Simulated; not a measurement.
# Core levels in a random alloy: Mg7Zr (Zr on 12 % of the Mg sites, one arrangement)

Aim: core-level shifts of both metals in Mg7Zr (Zr on 12 % of the Mg sites, one arrangement), site by site.

Method: DFT, r2SCAN, plane-wave PAW, default files, scalar-relativistic.

This is a report of a sequence of runs, with most program output left out.

**1. The starting structure**

The structure is orthorhombic, space group Pmm2 (No. 25). The conventional cell has a = 5.194 Å, b = 6.385 Å, c = 5.530 Å, α = 90.00°, β = 90.00°, γ = 90.00°. Nearest to Mg lie 10 Mg at 3.18 to 3.19 Å and 2 Zr at 3.18 Å. Mg has 2 Zr at 3.18 Å and 10 Mg at 3.18 to 3.19 Å nearest. Nearest to Mg lie 12 Mg at 3.18 to 3.19 Å. Nearest to Mg lie 10 Mg at 3.18 to 3.19 Å and 2 Zr at 3.19 Å. Nearest to Zr lie 12 Mg at 3.18 to 3.19 Å. It derives from Mg. How the cell was made: random alloy; site: Mg; solute: Zr; fraction 0.125; sites picked by the rule 'random', which a small cell need not show; lattice typed at the start. Farther neighbours are not listed.

As a file:

```cif
data_structure
_symmetry_space_group_name_H-M 'Pmm2'
_symmetry_Int_Tables_number 25
_cell_length_a 5.1944
_cell_length_b 6.3854
_cell_length_c 5.5299
_cell_angle_alpha 90.000
_cell_angle_beta 90.000
_cell_angle_gamma 90.000
_cell_volume 183.42
loop_
_atom_site_label
_atom_site_type_symbol
_atom_site_symmetry_multiplicity
_atom_site_Wyckoff_symbol
_atom_site_fract_x
_atom_site_fract_y
_atom_site_fract_z
_atom_site_occupancy
Mg1 Mg 1 a 0.00000 0.00000 0.50000 1
Mg2 Mg 2 g 0.00000 0.25000 0.00000 1
Mg3 Mg 1 b 0.00000 0.50000 0.50000 1
Mg4 Mg 2 h 0.50000 0.25000 0.33333 1
Mg5 Mg 1 d 0.50000 0.50000 0.83333 1
Zr1 Zr 1 c 0.50000 0.00000 0.83333 1
```

**2. Relaxing the atoms**

Atoms near a foreign or missing neighbour move off the ideal sites, so they are relaxed first.

The input, input.yaml:

```yaml
crystal:
  lattice:
    - [-4.7890704451, 2.7649711107, 5.1944149656]
    - [-4.7890704451, 2.7649711107, -5.1944149656]
    - [-3.1927136301, -5.5299422213, 5.1944149656]
  atoms:
    - { symbol: Mg, position: [0.875, 0.625, 0.75] }
    - { symbol: Mg, position: [0.375, 0.125, 0.75] }
    - { symbol: Mg, position: [0.25, 0.75, 0.5] }
    - { symbol: Mg, position: [0.75, 0.25, 0.5] }
    - { symbol: Mg, position: [0.625, 0.875, 0.25] }
    - { symbol: Mg, position: [0.125, 0.375, 0.25] }
    - { symbol: Mg, position: [0.5, 0.5, 0.0] }
    - { symbol: Mg, position: [0.0, 0.0, 0.0] }
    - { symbol: Mg, position: [0.3333333333, 0.3333333333, 0.5] }
    - { symbol: Mg, position: [0.8333333333, 0.8333333333, 0.5] }
    - { symbol: Mg, position: [0.7083333333, 0.4583333333, 0.25] }
    - { symbol: Mg, position: [0.2083333333, 0.9583333333, 0.25] }
    - { symbol: Mg, position: [0.0833333333, 0.5833333333, 0.0] }
    - { symbol: Mg, position: [0.5833333333, 0.0833333333, 0.0] }
    - { symbol: Zr, position: [0.9583333333, 0.2083333333, 0.75] }
    - { symbol: Zr, position: [0.4583333333, 0.7083333333, 0.75] }
kpoints:
  mp_grid: { grid: [4, 4, 4] }
scf:
  occupations: { method: fermi_dirac, width: 0.08 }
  n_extra_bands: 16
hamiltonian:
  xc: r2scan
  pseudopotentials: { kind: paw }
output:
  forces: true
relax:
  f_tol: 0.04
  max_steps: 35
```

Launch:

```sh
$ dft run input.yaml --threads 4 --pin off --max-ram 14336MiB --backend cpu --events-out ev --progress --plain --runs-dir out
```

The job ended after 2.4 min (4 threads of AMD EPYC (Zen 3), shared host; peak memory 2.1 GiB; 8.2 min of CPU time).

The steps of the relaxation:

```
step  energy less that of the first step (eV)  largest force component (eV/Å)
   1                                   0.0000                          0.2742
   2                                  -0.0496                          0.0202
   3                                  -0.0496                          0.0203
```

Forces are held to the 8 operations that the run works with; a distortion that breaks them can't arise in this run.

The atoms that moved most (Å):

```
atom      dx      dy     dz  length
 Mg6   0.080  -0.046  0.000   0.092
 Mg5   0.080  -0.046  0.000   0.092
 Mg1  -0.033   0.019  0.000   0.038
 Mg2  -0.033   0.019  0.000   0.038
Mg11   0.031  -0.018  0.000   0.036
Mg12   0.031  -0.018  0.000   0.036
Mg13   0.002   0.033  0.000   0.033
Mg14   0.002   0.033  0.000   0.033
```

Numbers from this step:

- free energy: -35358.6465 eV
- energy at zero smearing: -35358.5492 eV
- smearing term TS: 0.1947 eV
- Fermi energy: 6.605 eV
- symmetry operations: 8

The relaxation ends 3.1 meV an atom lower, with a largest force component of 0.020 eV/Å.

**3. Valence states**

First the ground state, then the DOS by atom and shell, which the cross sections turn into spectra.

The input, input.yaml:

```yaml
crystal:
  lattice:
    - [-4.7890704451, 2.7649711107, 5.1944149656]
    - [-4.7890704451, 2.7649711107, -5.1944149656]
    - [-3.1927136301, -5.5299422213, 5.1944149656]
  atoms:
    - { symbol: Mg, position: [0.8784391391, 0.6284391391, 0.75] }
    - { symbol: Mg, position: [0.3784391391, 0.1284391391, 0.75] }
    - { symbol: Mg, position: [0.2514687145, 0.7514756666, 0.5000069521] }
    - { symbol: Mg, position: [0.7514687145, 0.2514756666, 0.5000069521] }
    - { symbol: Mg, position: [0.6166578571, 0.8666578571, 0.25] }
    - { symbol: Mg, position: [0.1166578571, 0.3666578571, 0.25] }
    - { symbol: Mg, position: [0.5014756666, 0.5014687145, -6.9521e-06] }
    - { symbol: Mg, position: [0.0014756666, 0.0014687145, -6.9521e-06] }
    - { symbol: Mg, position: [0.3323197111, 0.3369362729, 0.5046165617] }
    - { symbol: Mg, position: [0.8323197111, 0.8369362729, 0.5046165617] }
    - { symbol: Mg, position: [0.7051038329, 0.4551038329, 0.25] }
    - { symbol: Mg, position: [0.2051038329, 0.9551038329, 0.25] }
    - { symbol: Mg, position: [0.0869362729, 0.5823197111, -0.0046165617] }
    - { symbol: Mg, position: [0.5869362729, 0.0823197111, -0.0046165617] }
    - { symbol: Zr, position: [0.9609321391, 0.2109321391, 0.75] }
    - { symbol: Zr, position: [0.4609321391, 0.7109321391, 0.75] }
kpoints:
  mp_grid: { grid: [4, 4, 4] }
scf:
  occupations: { method: fermi_dirac, width: 0.08 }
  n_extra_bands: 19
hamiltonian:
  xc: r2scan
  pseudopotentials: { kind: paw }
output:
  forces: true
  stress: true
  dos:
    projected: true
    de: 0.05
    e_range: [-30, 12]
    method: { smearing: { sigma: 0.1, scheme: gaussian } }
```

The job ended after 73 s (4 threads; peak memory 2.2 GiB; 4.5 min of CPU time).

This step gave:

```
pressure                                       : -0.8844 GPa
zero of energy                                 : Fermi level
share of occupied states in no projected shell : 0.1522 of the occupied states in the window
DOS at the Fermi level                         : 7.534 states/eV/cell
```

The DOS has structure finer than the step of the table below, so its rows give means over 2 eV, whole bins alone (the curve runs from -30.0 to 3.52 eV). Peaks (eV: height): total -28.3: 52.1, 1.0: 12.6, 3.3: 11.7; Mg 3s -4.7: 4.25, -4.2: 4.76, -3.5: 4.47, -2.7: 5.34; Zr 4d -0.8: 4.31, -0.3: 5.35, 0.2: 6.92, 0.7: 6.15; Mg 3p* -0.3: 4.01, 1.0: 4.87, 3.0: 5.80, 3.3: 6.31; Zr 5s -3.6: 0.603, -2.2: 0.640, -1.4: 0.963, -0.9: 0.645.

* holds the states left over by the projection beside any projected weight of its own, shared among the starred shells. Table of DOS by E, zero at the Fermi level; means over each step; values in states/eV/cell:

```
E (eV)   total   Mg 3s   Zr 4d  Mg 3p*    Zr 5s   Zr 5p*  Zr 4p
   -28    6.00  0.0272  5.5e-5  4.2e-5   3.2e-5        0   5.97
   -26       0       0       0       0        0        0      0
   -24       0       0       0       0        0        0      0
   -22       0       0       0       0        0        0      0
   -20       0       0       0       0        0        0      0
   -18       0       0       0       0        0        0      0
   -16       0       0       0       0        0        0      0
   -14       0       0       0       0        0        0      0
   -12       0       0       0       0        0        0      0
   -10       0       0       0       0        0        0      0
    -8  0.0316  0.0270       0  2.4e-5  0.00458   2.0e-5      0
    -6    2.29    1.98  0.0246  0.0136    0.254  0.00864      0
    -4    4.34    3.40   0.302   0.201    0.393   0.0400      0
    -2    6.80    3.01    1.66    1.44    0.482    0.211      0
     0    9.95    1.30    4.67    3.20    0.322    0.459      0
     2    6.99    1.21    1.65    3.46    0.166    0.496      0
```

Simulated valence spectra by photon energy, shown to 13 eV, since a deeper line would dwarf them at some energies; the 100 % can be that line's tail at the edge; this run's widths, added to any smearing of the DOS itself: Gaussian 0.45 eV, Lorentzian 0.05 eV. The intensity by binding energy, zero at the Fermi level; values in % of the maximum within 13 eV:

```
binding energy (eV)  21.2 eV   60 eV  250 eV  1486.7 eV  5414.7 eV
                 -1    0.582   0.669   0.620      0.652      0.671
                  0     57.7    55.1    57.0       57.0       49.2
                  1     89.1    97.8    93.0       96.3       96.2
                  2     41.0    69.9    52.5       60.0       77.9
                  3     19.0    57.3    34.1       44.1       71.2
                  4     9.54    49.0    25.2       35.7       65.8
                  5     4.01    34.9    16.3       24.5       49.1
                  6     1.61    23.5    10.3       16.1       33.8
                  7    0.468    8.19    3.55       5.73       12.6
                  8   0.0518   0.233   0.126      0.189      0.356
                  9   0.0353   0.127  0.0743      0.114      0.209
                 10   0.0264  0.0883  0.0540     0.0873      0.162
                 11   0.0206  0.0688  0.0431     0.0747      0.142
                 12        -  0.0576  0.0367     0.0687      0.134
```

Maxima picked by a test of local sharpness, so broad peaks and shoulders can be missing; peaks within 0.45 eV of a curve's cut are left out. Valence peaks, by row:

```
photon energy (eV)  binding energy (eV)  height (% of the maximum within 13 eV)  main shell  its share (%)
              21.2                  2.1                                   41.97       Zr 4d          94.64
              21.2                 0.75                                   94.01       Zr 4d          98.15
              21.2                  0.3                                     100       Zr 4d          98.44
                60                 28.3                                   894.7       Zr 4p          99.87
                60                  6.2                                   25.12       Mg 3s          92.75
                60                 5.45                                   37.48       Mg 3s          91.53
                60                 4.15                                   50.69       Mg 3s          84.78
                60                  3.4                                   58.92       Mg 3s             76
                60                  2.2                                   74.34       Mg 3s          52.12
                60                  0.8                                   99.49       Zr 4d          57.86
                60                 0.35                                     100       Zr 4d          61.24
               250                 28.3                                   569.8       Zr 4p          99.92
               250                  6.2                                   10.91       Mg 3s          89.29
               250                 5.45                                   16.86       Mg 3s          85.07
               250                  4.1                                   25.64       Mg 3s          69.53
               250                 3.35                                   33.43       Mg 3s          55.63
               250                 2.15                                   54.78       Zr 4d          64.45
               250                  0.8                                   96.35       Zr 4d          85.24
               250                  0.3                                     100       Zr 4d          87.71
              1487                 28.3                                    2020       Zr 4p          99.97
              1487                  6.2                                   17.31       Mg 3s          83.96
              1487                 5.45                                   25.94       Mg 3s          82.44
              1487                  4.1                                   36.58       Mg 3s          72.71
              1487                 3.35                                   44.85       Mg 3s          61.85
              1487                  2.2                                    63.6       Zr 4d          53.12
              1487                 0.85                                   98.28       Zr 4d          80.57
              1487                  0.3                                     100       Zr 4d          85.12
              5415                 28.3                                    4691       Zr 4p          99.97
              5415                 6.25                                   36.97       Mg 3s          71.38
              5415                 5.45                                   53.11       Mg 3s          73.29
              5415                 4.15                                    68.4       Mg 3s           71.3
              5415                  3.4                                   77.78       Mg 3s          65.33
              5415                  2.6                                   85.49       Mg 3s          60.21
              5415                 2.25                                   86.28       Mg 3s          51.74
              5415                  1.3                                     100       Zr 4d          40.78
              5415                 0.35                                   87.65       Zr 4d          61.89
```

The intensity has structure finer than the step of the table below, so its rows give means over 1 eV, whole bins alone (the curve runs from -30.0 to 1.43 eV). Peaks (eV: height): Mg L2,3 -5.5: 70.2, -4.7: 75.4, -4.2: 88.0, -3.5: 86.5, -2.8: 96.5, -2.2: 76.6, -1.5: 58.3; Zr L-beta2 -0.8: 100.0.

Shapes are the site's partial DOS without matrix elements, which overweights lines from ligand s bands. Intensity against emission energy less the core level's binding energy, zero at the Fermi level; means over each step; values in % of the unpolarised maximum:

```
emission energy less the core level's binding energy (eV)  Mg L2,3  Zr L-beta2
                                                      -29   0.0633       0.134
                                                      -28     1.05       0.145
                                                      -27   2.4e-4       0.155
                                                      -26   1.6e-4       0.167
                                                      -25   1.5e-4       0.181
                                                      -24   1.5e-4       0.198
                                                      -23   1.7e-4       0.217
                                                      -22   1.8e-4       0.238
                                                      -21   2.0e-4       0.263
                                                      -20   2.3e-4       0.292
                                                      -19   2.6e-4       0.327
                                                      -18   3.0e-4       0.368
                                                      -17   3.4e-4       0.417
                                                      -16   4.0e-4       0.477
                                                      -15   4.8e-4       0.550
                                                      -14   5.9e-4       0.643
                                                      -13   7.3e-4       0.761
                                                      -12   9.4e-4       0.916
                                                      -11  0.00127        1.13
                                                      -10  0.00182        1.42
                                                       -9  0.00293        1.85
                                                       -8  0.00723        2.54
                                                       -7     11.9        3.78
                                                       -6     43.4        6.40
                                                       -5     59.1        11.9
                                                       -4     69.8        22.4
                                                       -3     77.1        40.9
                                                       -2     59.2        68.9
                                                       -1     37.8        95.8
                                                        0     12.8        71.9
```

Sums over each group's atoms; left-over states aren't shared out by site. Site centres, by row:

```
group  element  shell  occupied states  centre of occupied part (eV)  centre up to the window's top (eV)
  Mg1       Mg     3s            2.573                        -3.649                              -2.542
  Mg3       Mg     3s            5.234                        -3.601                              -2.601
  Mg5       Mg     3s            2.762                        -3.466                              -2.403
  Mg9       Mg     3s            5.147                        -3.623                                -2.4
 Mg11       Mg     3s            2.523                         -3.64                              -2.194
 Zr15       Zr     5s            2.657                        -3.095                              -2.164
 Zr15       Zr     4p            11.94                        -28.28                              -28.28
 Zr15       Zr     4d            7.762                        -1.302                             0.09001
```

Table of broadened DOS, unweighted empty DOS by E, zero at the Fermi level; read off at these points:

E (eV), broadened DOS, unweighted empty DOS (states/eV/cell) and a bar:
```
    -0.93        0.0 
    -0.82        0.0 
    -0.62        0.0 
    -0.53        0.1 
    -0.42        0.2 #
    -0.23        1.4 ####
    -0.12        2.8 ########
    -0.03        4.7 #############
     0.17        8.5 #######################
     0.28        9.7 ##########################
     0.38       10.4 ############################
     0.57       10.8 #############################
     0.68       10.9 #############################
     0.78       11.0 ##############################
     0.88       11.1 ##############################
     0.97       11.0 ##############################
     1.07       10.7 #############################
     1.27        9.3 #########################
     1.38        8.3 #######################
     1.48        7.4 ####################
     1.68        5.8 ################
     1.77        5.3 ##############
     1.88        5.1 ##############
     2.08        5.0 #############
     2.17        4.9 #############
     2.27        4.8 #############
     2.48        5.5 ###############
     2.58        6.4 #################
     2.67        7.5 ####################
     2.88        9.2 #########################
     2.98        9.5 ##########################
```

Recipe: projected DOS times atomic cross section and asymmetry factor (unpolarised light, 54.7° from the beam), occupied states only, Fermi edge at 77 K, a Lorentzian width of 0.05 eV growing by 0 eV per eV of binding energy, and a resolution of 0.45 eV. Curves are cut 10 eV under the photon energy, above any shell that the free atom's threshold puts out of reach, or at the lower edge of the window: 11.2 eV at 21.2 eV, 30 eV at 60 eV, 30 eV at 250 eV, 30 eV at 1486.7 eV and 30 eV at 5414.7 eV. A star in tables and legends marks shells that hold the states left over by the projection (15.2 % of the filled ones), a stand-in for orbitals that the files don't project on. Matrix elements of the solid and inelastic losses aren't modelled, nor non-dipole terms, which matter above 3 keV.

Share of each shell in the spectrum's area (%), by photon energy:

```
 shell  21.2 eV  60 eV  250 eV  1486.7 eV  5414.7 eV
 Mg 3s      4.9   23.4    14.5        9.0        7.7
Mg 3p*      0.5    5.0     1.7        0.2        0.1
 Zr 5s      0.2    1.7     1.4        1.6        3.2
 Zr 4p      0.0   55.7    52.5       77.0       85.1
 Zr 4d     94.1   14.1    29.8       11.9        3.6
```

Cross sections used, in Mb an electron:

```
 shell  21.2 eV  60 eV  250 eV  1486.7 eV  5414.7 eV
 Mg 3s     0.12  0.058  0.0069     1.8e-4     6.3e-6
Mg 3p*    0.039  0.035  0.0023     1.3e-5     1.3e-7
 Zr 5s    0.033  0.028  0.0044     2.2e-4     1.8e-5
 Zr 4p        -   0.21   0.038     0.0024     1.1e-4
 Zr 4d      5.5  0.081   0.033     5.6e-4     6.9e-6
```

The largest force component on a free atom is 0.020 eV/Å, so the atoms are at rest for these settings too. At the Fermi level the DOS is 7.53 states/eV a cell.

(Part 1 of 2 ends here.)

[Logs are printed without paths, hosts, clocks, repeated set-up lines and the standing remarks that a program may print on its own settings, such as how far it seeks lower states.]

[Hosts, paths, dates, database ids (printed as entryN), source tags and the programs' standing remarks are cut or masked in the printed files.]

[Maps of the electrostatic potential energy from the program leave out the sawtooth potential of an applied field or a dipole correction, so their vacuum need not be flat; work functions include it.]
